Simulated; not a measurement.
# 3-layer 1T-SnS2 (AB) in a perpendicular field, part 2 of 3

What dipole does a perpendicular field induce in the 3-layer 1T-SnS2 (AB), and does the gap follow? A positive field points along +c.

Plane-wave DFT, PBE-D3(BJ), built-in PAW.

So far. Step 2 (Relaxation): The lattice constant a goes from 3.700 to 3.663 Å.

## Step 3: Atoms held, field 0, start network

A sawtooth potential applies the field, turning back in the middle of the vacuum. With the dipole correction the typed value is the field outside the slab. The induced dipole is small, so the SCF threshold is tight.

The cell differs from the one that the last finished run ended in (c 53.846 → 33.491 Å).

Input file input.yaml:

```yaml
crystal:
  lattice:
    - [3.6628580875, 0.0, 0.0]
    - [-1.8314290438, 3.1721281543, 0.0]
    - [0.0, 0.0, 33.4913514746]
  atoms:
    - { symbol: S, position: [0.6666666667, 0.3333333333, 0.2687260921] }
    - { symbol: Sn, position: [0.0, 0.0, 0.3130131268] }
    - { symbol: S, position: [0.3333333333, 0.6666666667, 0.3572173943] }
    - { symbol: S, position: [0.0, 0.0, 0.4460476974] }
    - { symbol: Sn, position: [0.3333333333, 0.6666666667, 0.4902497419] }
    - { symbol: S, position: [0.6666666667, 0.3333333333, 0.5345067962] }
    - { symbol: S, position: [0.6666666667, 0.3333333333, 0.642640098] }
    - { symbol: Sn, position: [0.0, 0.0, 0.6869436167] }
    - { symbol: S, position: [0.3333333333, 0.6666666667, 0.7312739079] }
kpoints:
  mp_grid: { grid: [18, 18, 1] }
  band_path:
    path: [[0, 0, 0], [0.5, 0, 0], [0.33333333, 0.33333333, 0], [0, 0, 0]]
    npoints: 16
hamiltonian:
  xc: pbe
  dispersion: d3bj
scf:
  occupations: { method: fermi_dirac, width: 0.02585 }
  convergence: { dr2_threshold: 1.0e-10 }
efield:
  axis: 3
  dipole_correction: true
  ramp_position: 0.97
  ramp_width: 0.06
  amplitude: 0
output:
  dos: { projected: true, e_range: [-6, 5] }
  write_potential: true
  write_density: true
  volumetric_format: npy
  elf: true
```

The run is started by

```console
$ dft run input.yaml --threads 4 --pin off --max-ram 8192MiB --backend cpu --events-out ev --progress --plain --runs-dir out
```

Numbers of over 12 decimals in the logs are rounded to 6 here.

The program printed:

```text
[...]
Crystal: 9 atoms, lattice volume = 389.138 Å³
Basis set: ecut = 420 eV, 7563 PW (Γ)
Bands: 48, of which v1, the nominal top of the filled ones, is band 39 counted from 1 (38 counted from 0)
Symmetry: 6 space group operations
[...]
k-points: 37 of 324 (time reversal used)
[...]
SCF iter   1: F=—  HF=-23490.855511 eV  |F-HF|=—  |Δ(HF+E_count)|=         —  Δρ=1.02e-3  dr2=1.20e-2  ethr=1.77e-3  p=0.004 e·Å  D=2.08e-3 V/Å  ΔV_dip=-0.07 eV  dr2_dipole=1.07e-4  V_vac-E_F(+/−)=5.86/5.93 eV  ⟨swp⟩=10.5  Hψ=9883  notcnv=0  defer=6
efield: sawtooth ramp at fractional position 0.9700 (set: `efield.ramp_position`, or a place that a band, a saddle search or an elastic batch's reference lends), width 0.0600; the density the first Hamiltonian is built on has a dipole p = 0.004 e·Å; the dipole correction subtracts the counter field D = 2.08e-3 V/Å, which shifts the + side's vacuum level by -0.07 eV against the − side's; the planar-averaged density in the ramp window peaks in size at 9.5e-6 e/Å³
[...]
SCF iter   2: F=—  HF=-23490.851232 eV  |F-HF|=—  |Δ(HF+E_count)|=   4.28e-3  Δρ=7.61e-4  dr2=1.12e-2  ethr=1.54e-5  p=-0.001 e·Å  D=-6.13e-4 V/Å  ΔV_dip=0.02 eV  dr2_dipole=1.08e-4  V_vac-E_F(+/−)=6.05/6.03 eV  ⟨swp⟩=3.6  Hψ=3856  notcnv=0  defer=122
[...]
SCF iter  14: F=-23490.851002 eV  HF=-23490.851002 eV  |F-HF|=4.00e-11  |Δ(HF+E_count)|=  3.64e-12  Δρ=1.76e-8  dr2=3.83e-12  ethr=1.00e-12  p=-0.000 e·Å  D=-5.07e-5 V/Å  ΔV_dip=0.00 eV  dr2_dipole=4.93e-15  V_vac-E_F(+/−)=6.05/6.04 eV  ⟨swp⟩=11.8  Hψ=4910  notcnv=0
SCF 1 converged in 14 iterations: F = -23490.851002 eV  dr2 = 3.83e-12
[...]
NSCF: frozen V_eff on 49 k-points
efield: sawtooth ramp at fractional position 0.9700 (kept from the solve that this one continues, or follows in the run), width 0.0600; the density the first Hamiltonian is built on has a dipole p = -0.000 e·Å; the dipole correction subtracts the counter field D = -5.07e-5 V/Å, which shifts the + side's vacuum level by +0.00 eV against the − side's; the planar-averaged density in the ramp window peaks in size at 1.2e-7 e/Å³
[...]
SCF converged after 14 iterations
Free energy (F): -23490.851002 eV
[...]
Internal energy: -23490.851002 eV  (E = F + TS)
E sigma→0 (E₀):  -23490.851002 eV
Fermi energy:    0.832023 eV
Dipole field:    D = -0.000051 V/Å  (p = -0.000109 e·Å, saw-weighted, corrected)
Work function:   Φ+ = 6.0452 eV   Φ− = 6.0435 eV
Levels:          The Fermi level and band energies are counted from a zero that moves with the ramp; work functions are not
[...]
--- Band table (eV; the first three rows and the last of 37) ---
  k-point 0: bands = [... 35 lower, 0.0135, 0.0135, 0.0342, 0.0342, 2.2913, 2.6306, 3.0244, 3.9010, ... 5 higher]
  k-point 1: bands = [... 35 lower, -0.0716, -0.0001, 0.0550, 0.0789, 2.4786, 2.7734, 3.1090, 4.0983, ... 5 higher]
  k-point 2: bands = [... 35 lower, -0.0895, 0.0354, 0.0990, 0.1297, 2.8253, 3.0229, 3.2193, 4.4913, ... 5 higher]
  k-point 36: bands = [... 35 lower, -0.5994, -0.5586, -0.5506, -0.2664, 2.7525, 2.7832, 2.8018, 5.7266, ... 5 higher]
```

It took 41 s on 4 threads of Arm Neoverse V1, shared host; peak memory 1.2 GiB.

In the SCF lines HF is the Harris–Foulkes energy and dr2 the Hartree energy of the density residual, in eV; the loop may stop once dr2 is under the threshold and the program's other checks hold. Hψ counts applications of the Hamiltonian.

This step gave:

* gap on the k-mesh: 1.326 eV
* dipole along the normal: -1.09e-4 e·Å
* gap along the path: 1.324 eV
* smallest direct gap along the path: 1.543 eV
* ionisation energy, upper face: 6.738 eV
* electron affinity, upper face: 5.414 eV
* gap, the smaller of path and mesh: 1.324 eV

Running mean over a fixed 2.5 Å (it still follows the layers) of the planar mean; the ramp of the sawtooth is left out. The electron's electrostatic potential energy less the Fermi level by z:

z (Å), electron's electrostatic potential energy less the Fermi level (eV) and a bar from the least value:
```
        4       6.04 ##############################
        5       6.04 ##############################
        6       6.02 ##############################
        7       5.54 #############################
        8       1.91 ##################
        9      -2.19 ######
       10      -4.03 
       11      -4.03 
       12      -2.13 ######
       13       1.43 ################
       14       1.16 ################
       15      -2.41 #####
       16      -4.08 
       17      -3.97 
       18      -1.91 #######
       19       2.21 ###################
       20       3.74 #######################
       21      -0.26 ###########
       22      -3.35 ##
       23      -4.12 
       24      -3.36 ##
       25      -0.27 ###########
       26       4.11 ########################
       27       5.94 ##############################
       28       6.04 ##############################
       29       6.04 ##############################
       30       6.05 ##############################
```

The density of states has structure finer than the step of the table below, so its rows give means over 0.2 eV, whole bins alone (the curve runs from -6 to 2.63 eV). Peaks (eV: height): -2.80: 9.84, -1.59: 14.7, -1.45: 12.8, -1.29: 17.7, -0.98: 23.0, -0.76: 15.9, 1.94: 8.82.

Table of density of states by energy, zero at the Fermi level of the run, which the smearing sets inside the gap; means over each step:

```csv
energy (eV),density of states (states/eV a cell)
-5.8,1.73
-5.6,1.32
-5.4,0.504
-5.2,0.332
-5.0,2.71
-4.8,4.82
-4.6,6.10
-4.4,3.96
-4.2,3.53
-4.0,3.86
-3.8,4.37
-3.6,4.88
-3.4,5.46
-3.2,6.70
-3.0,8.79
-2.8,7.79
-2.6,6.66
-2.4,4.44
-2.2,3.87
-2.0,4.17
-1.8,6.59
-1.6,10.4
-1.4,10.5
-1.2,11.5
-1.0,15.1
-0.8,11.9
-0.6,0.348
-0.4,0
-0.2,0
0.0,0
0.2,0
0.4,0
0.6,0.108
0.8,0.760
1.0,1.54
1.2,2.41
1.4,2.81
1.6,3.69
1.8,5.76
2.0,6.73
2.2,5.02
2.4,1.27
```

Projected DOS per atom over height of the atomic layer and energy from the Fermi level. Layers: S Sn S S Sn S S Sn S from below.

Ten even steps from '_' (0.00 states/eV) to '@' (2.47 states/eV), each cell a mean:
```
__________________
::--::::::::::--::
..::....::....::..
__..____..____..__
__________________
__________________
__________________
__________________
--__==++__++--__::
%%__%%##__##@@__@@
##__****__****__##
--__::--__==--__--
::__::::__::::__::
--..----..--==..==
==::====::====::--
::..::::..::::..::
::..::::..::::....
..................
::::::::::::::::::
............______
__________________
..__..______......
```
Columns: height of the atomic layer (Å) from 9 to 24.5 (not evenly spaced); rows upwards: energy from the Fermi level (eV) from -5.96 to 2.59.

The electronic bands at the labelled points (eV, zero at the Fermi level of the run, which the smearing sets inside the gap):

```csv
point,band 36,band 37,band 38,band 39,band 40,band 41,band 42,band 43
Γ,-0.82,-0.82,-0.80,-0.80,1.46,1.80,2.19,3.07
halfway,-0.89,-0.88,-0.80,-0.75,1.77,1.87,1.94,4.04
M,-1.10,-0.99,-0.92,-0.91,0.63,0.84,1.05,3.88
halfway,-1.45,-1.32,-1.12,-0.94,1.42,1.60,1.79,4.84
K,-1.43,-1.39,-1.38,-1.10,1.92,1.95,1.97,4.89
halfway,-1.41,-1.33,-1.00,-0.70,2.05,2.17,2.26,4.73
Γ,-0.82,-0.82,-0.80,-0.80,1.46,1.80,2.19,3.07
```

Valence density in the ca plane at fractional y = 0.000, with atoms of Sn and S within 0.2 Å of it. It is the smooth field of the valence electrons, not physical close to the nuclei.

Ten steps, logarithmic in the rise over the least value, from '0' (0 e/Å³) to '9' (14 e/Å³), each cell a mean:
```
00000000000000000000124798631000013443432100
00000000000000000000113566421100012344432111
00000000000000000001122233222110001233322111
00000000000000000012222211222211000111222222
00000000000000000012222111122221000001122223
00000000000000000012222111222211000011122222
00000000000000000011222222222210001122222222
00000000000000000001122344321100002334322111
00000000000000000000113687521000013444432100
00000000000000000000124899631000013432432100
```
Columns run along c (16.0 Å, from fractional 0.05 to 0.53 of the cell), rows up along a (3.7 Å). Atoms in or near the plane, at fractional coordinates: Sn at (0.31, 0.00), S at (0.45, 0.00).

ELF in the ca plane at fractional y = 0.000, with atoms of Sn and S within 0.2 Å of it. It is the smooth field of the valence electrons, not physical close to the nuclei.

Values, 6 rows by 16 columns, each cell a mean:
```
0.00 0.00 0.00 0.00 0.00 0.00 0.03 0.17 0.16 0.16 0.17 0.06 0.80 0.57 0.62 0.08
0.00 0.00 0.00 0.00 0.00 0.04 0.28 0.49 0.30 0.29 0.49 0.17 0.46 0.75 0.44 0.26
0.00 0.00 0.00 0.00 0.00 0.12 0.58 0.73 0.36 0.35 0.72 0.43 0.06 0.21 0.23 0.41
0.00 0.00 0.00 0.00 0.00 0.10 0.52 0.69 0.36 0.34 0.69 0.36 0.14 0.37 0.27 0.39
0.00 0.00 0.00 0.00 0.00 0.02 0.16 0.36 0.26 0.25 0.35 0.10 0.60 0.81 0.52 0.19
0.00 0.00 0.00 0.00 0.00 0.00 0.02 0.14 0.13 0.12 0.14 0.07 0.84 0.37 0.63 0.07
```
Columns run along c (16.0 Å, from fractional 0.05 to 0.53 of the cell), rows up along a (3.7 Å). Atoms in or near the plane, at fractional coordinates: Sn at (0.31, 0.00), S at (0.45, 0.00).

Electrostatic potential energy in the ca plane at fractional y = 0.000, with atoms of Sn and S within 0.2 Å of it. With pseudopotentials it is smooth inside the atoms' cores, unlike the true potential.

Ten even steps from '0' (-20 eV) to '9' (7 eV), each cell a mean:
```
99999999999999999999861699327899995000047889
99999999999999999999873132157899997300267888
99999999999999999999876433578899999766677778
99999999999999999998777777777889999988765567
99999999999999999987778888877789999998764356
99999999999999999998778888877789999998764456
99999999999999999998877655678899999887776677
99999999999999999999875211368899998632577788
99999999999999999999861487137899996100058888
99999999999999999999851899527899984000037889
```
Columns run along c (16.0 Å, from fractional 0.05 to 0.53 of the cell; values clipped at the 3rd and 97th percentile), rows up along a (3.7 Å). Atoms in or near the plane, at fractional coordinates: Sn at (0.31, 0.00), S at (0.45, 0.00).

The gap is 1.32 eV, with the valence edge 6.74 eV and the conduction edge 5.41 eV under the upper vacuum level.

## Step 4: Atoms held, field 0.05 V/Å

Edit input.yaml of step 3 so:

```diff
@@ -31,5 +31,4 @@
   ramp_width: 0.06
-  amplitude: 0
+  amplitude: 0.05
 output:
-  dos: { projected: true, e_range: [-6, 5] }
   write_potential: true
@@ -37,2 +36 @@
   volumetric_format: npy
-  elf: true
```

The program printed:

```text
[...]
Crystal: 9 atoms, lattice volume = 389.138 Å³
Basis set: ecut = 420 eV, 7563 PW (Γ)
Bands: 48, of which v1, the nominal top of the filled ones, is band 39 counted from 1 (38 counted from 0)
Symmetry: 6 space group operations
[...]
k-points: 37 of 324 (time reversal used)
[...]
k-point 0: bands = [... 35 lower, -0.0075, -0.0075, 0.0906, 0.0906, 2.2716, 2.6632, 3.0029, 3.8604, ... 5 higher]
  k-point 1: bands = [... 35 lower, -0.0433, -0.0378, 0.0366, 0.1321, 2.4592, 2.8028, 3.0903, 4.0572, ... 5 higher]
  k-point 2: bands = [... 35 lower, -0.1114, -0.0071, 0.0865, 0.1762, 2.8074, 3.0371, 3.2143, 4.4479, ... 5 higher]
  k-point 36: bands = [... 35 lower, -0.6237, -0.6063, -0.4768, -0.2414, 2.7290, 2.7704, 2.8295, 5.6964, ... 5 higher]
[key lines of the parts left out:]
SCF converged after 14 iterations
Free energy (F): -23490.852164 eV
Fermi energy:    0.823179 eV
Dipole field:    D = 0.021654 V/Å  (p = 0.046568 e·Å, saw-weighted, corrected)
```

Run time: 40 s. Hardware: 4 threads; peak memory 1.1 GiB; 2.6 min of CPU time.

The dipole is 0.0466 e·Å, and the gap 1.246 eV.

## Step 5: Single point, field -0.05 V/Å

Edit input.yaml of step 4 so:

```diff
@@ -31,3 +31,3 @@
   ramp_width: 0.06
-  amplitude: 0.05
+  amplitude: -0.05
 output:
```

The program printed:

```text
[...]
Crystal: 9 atoms, lattice volume = 389.138 Å³
Basis set: ecut = 420 eV, 7563 PW (Γ)
Bands: 48, of which v1, the nominal top of the filled ones, is band 39 counted from 1 (38 counted from 0)
Symmetry: 6 space group operations
[...]
k-points: 37 of 324 (time reversal used)
[...]
k-point 0: bands = [... 35 lower, -0.0022, -0.0022, 0.0819, 0.0819, 2.2960, 2.6049, 3.0536, 3.8863, ... 5 higher]
  k-point 1: bands = [... 35 lower, -0.0274, -0.0197, 0.0360, 0.1258, 2.4802, 2.7515, 3.1374, 4.0863, ... 5 higher]
  k-point 2: bands = [... 35 lower, -0.0612, 0.0225, 0.0743, 0.1756, 2.8163, 3.0149, 3.2444, 4.4936, ... 5 higher]
  k-point 36: bands = [... 35 lower, -0.5924, -0.5336, -0.5114, -0.2797, 2.6838, 2.7958, 2.8661, 5.7504, ... 5 higher]
[key lines of the parts left out:]
SCF converged after 14 iterations
Free energy (F): -23490.852175 eV
Fermi energy:    0.861867 eV
Dipole field:    D = -0.021757 V/Å  (p = -0.046788 e·Å, saw-weighted, corrected)
```

Run time: 41 s. Hardware: 4 threads; peak memory 1.1 GiB.

The dipole is -0.0468 e·Å, and the gap 1.305 eV.

## Step 6: Atoms held, field 0.1 V/Å

Edit input.yaml of step 5 so:

```diff
@@ -29,5 +29,5 @@
   dipole_correction: true
-  ramp_position: 0.97
-  ramp_width: 0.06
-  amplitude: -0.05
+  ramp_position: 0.9627
+  ramp_width: 0.0746
+  amplitude: 0.1
 output:
```

The program printed:

```text
[...]
Crystal: 9 atoms, lattice volume = 389.138 Å³
Basis set: ecut = 420 eV, 7563 PW (Γ)
Bands: 48, of which v1, the nominal top of the filled ones, is band 39 counted from 1 (38 counted from 0)
Symmetry: 6 space group operations
[...]
k-points: 37 of 324 (time reversal used)
[...]
k-point 0: bands = [... 35 lower, -0.0256, -0.0256, 0.1611, 0.1611, 2.2412, 2.6949, 2.9926, 3.8046, ... 5 higher]
  k-point 1: bands = [... 35 lower, -0.1025, 0.0171, 0.0305, 0.2024, 2.4277, 2.8296, 3.0859, 4.0015, ... 5 higher]
  k-point 2: bands = [... 35 lower, -0.1242, -0.0643, 0.0651, 0.2461, 2.7718, 3.0422, 3.2358, 4.3941, ... 5 higher]
  k-point 36: bands = [... 35 lower, -0.6476, -0.6396, -0.4024, -0.2079, 2.6627, 2.7574, 2.8997, 5.6613, ... 5 higher]
[key lines of the parts left out:]
SCF converged after 14 iterations
Free energy (F): -23490.855660 eV
Fermi energy:    0.834053 eV
Dipole field:    D = 0.043364 V/Å  (p = 0.093254 e·Å, saw-weighted, corrected)
```

It took 41 s on 4 threads; peak memory 1.1 GiB.

The dipole is 0.0933 e·Å, and the gap 1.133 eV.

## Step 7: Atoms held, field -0.1 V/Å

Edit input.yaml of step 6 so:

```diff
@@ -31,3 +31,3 @@
   ramp_width: 0.0746
-  amplitude: 0.1
+  amplitude: -0.1
 output:
```

The program printed:

```text
[...]
Crystal: 9 atoms, lattice volume = 389.138 Å³
Basis set: ecut = 420 eV, 7563 PW (Γ)
Bands: 48, of which v1, the nominal top of the filled ones, is band 39 counted from 1 (38 counted from 0)
Symmetry: 6 space group operations
[...]
k-points: 37 of 324 (time reversal used)
[...]
k-point 0: bands = [... 35 lower, 0.0125, 0.0125, 0.1446, 0.1446, 2.2819, 2.5917, 3.0885, 3.8205, ... 5 higher]
  k-point 1: bands = [... 35 lower, -0.0879, 0.0291, 0.0508, 0.1875, 2.4605, 2.7435, 3.1726, 4.0204, ... 5 higher]
  k-point 2: bands = [... 35 lower, -0.0449, -0.0282, 0.0899, 0.2353, 2.7809, 3.0203, 3.2820, 4.4245, ... 5 higher]
  k-point 36: bands = [... 35 lower, -0.5770, -0.4724, -0.4699, -0.2766, 2.6125, 2.8083, 2.9325, 5.7649, ... 5 higher]
[key lines of the parts left out:]
SCF converged after 14 iterations
Free energy (F): -23490.855682 eV
Fermi energy:    0.884722 eV
Dipole field:    D = -0.043466 V/Å  (p = -0.093475 e·Å, saw-weighted, corrected)
```

Elapsed: 40 s, on 4 threads; peak memory 1.1 GiB.

The dipole is -0.0935 e·Å, and the gap 1.243 eV.

## Step 8: Atoms held, field 0.2 V/Å

Edit input.yaml of step 7 so:

```diff
@@ -31,3 +31,3 @@
   ramp_width: 0.0746
-  amplitude: -0.1
+  amplitude: 0.2
 output:
```

The program printed:

```text
[...]
Crystal: 9 atoms, lattice volume = 389.138 Å³
Basis set: ecut = 420 eV, 7563 PW (Γ)
Bands: 48, of which v1, the nominal top of the filled ones, is band 39 counted from 1 (38 counted from 0)
Symmetry: 6 space group operations
[...]
k-points: 37 of 324 (time reversal used)
[...]
k-point 0: bands = [... 35 lower, -0.0465, -0.0465, 0.3031, 0.3031, 2.1603, 2.7286, 3.0200, 3.6787, ... 5 higher]
  k-point 1: bands = [... 35 lower, -0.1671, -0.0119, 0.1712, 0.3441, 2.3428, 2.8477, 3.1330, 3.8755, ... 5 higher]
  k-point 2: bands = [... 35 lower, -0.1919, -0.1104, 0.0333, 0.3875, 2.6734, 3.0229, 3.3337, 4.2714, ... 5 higher]
  k-point 36: bands = [... 35 lower, -0.6933, -0.6715, -0.2543, -0.1227, 2.5284, 2.7312, 3.0409, 5.5811, ... 5 higher]
[key lines of the parts left out:]
SCF converged after 15 iterations
Free energy (F): -23490.869657 eV
Fermi energy:    0.855232 eV
Dipole field:    D = 0.086816 V/Å  (p = 0.186698 e·Å, saw-weighted, corrected)
```

The job ended after 42 s (4 threads; peak memory 1.1 GiB; 2.8 min of CPU time).

The dipole is 0.187 e·Å, and the gap 0.894 eV.

## Step 9: Atoms held, field -0.2 V/Å

Edit input.yaml of step 8 so:

```diff
@@ -31,3 +31,3 @@
   ramp_width: 0.0746
-  amplitude: 0.2
+  amplitude: -0.2
 output:
```

The program printed:

```text
[...]
Crystal: 9 atoms, lattice volume = 389.138 Å³
Basis set: ecut = 420 eV, 7563 PW (Γ)
Bands: 48, of which v1, the nominal top of the filled ones, is band 39 counted from 1 (38 counted from 0)
Symmetry: 6 space group operations
[...]
k-points: 37 of 324 (time reversal used)
[...]
k-point 0: bands = [... 35 lower, 0.0422, 0.0422, 0.2759, 0.2759, 2.2044, 2.6012, 3.1701, 3.6796, ... 5 higher]
  k-point 1: bands = [... 35 lower, -0.0267, 0.0788, 0.1534, 0.3177, 2.3718, 2.7614, 3.2570, 3.8791, ... 5 higher]
  k-point 2: bands = [... 35 lower, -0.1866, 0.0474, 0.1185, 0.3635, 2.6690, 3.0491, 3.3784, 4.2814, ... 5 higher]
  k-point 36: bands = [... 35 lower, -0.5467, -0.4354, -0.3429, -0.2107, 2.4695, 2.8325, 3.0650, 5.7525, ... 5 higher]
[key lines of the parts left out:]
SCF converged after 15 iterations
Free energy (F): -23490.869702 eV
Fermi energy:    0.889504 eV
Dipole field:    D = -0.086927 V/Å  (p = -0.186939 e·Å, saw-weighted, corrected)
```

The job ended after 42 s (4 threads; peak memory 1.1 GiB; 2.8 min of CPU time).

The dipole is -0.187 e·Å, and the gap 1.006 eV.

[end of part 2 of 3]

[Logs are printed without paths, hosts, clocks, repeated set-up lines and the standing remarks that a program may print on its own settings, such as how far it seeks lower states.]

[Hosts, paths, dates, database ids (printed as entryN), source tags and the programs' standing remarks are cut or masked in the printed files.]

[Maps of the electrostatic potential energy from the program leave out the sawtooth potential of an applied field or a dipole correction, so their vacuum need not be flat; planar profiles and work functions include it.]

[The density of states shown here was stored with 400 of the rows of the run's finer table, so its peaks can read low, often by over a quarter, or be missed, and its means over a window can be off by a tenth or more.]
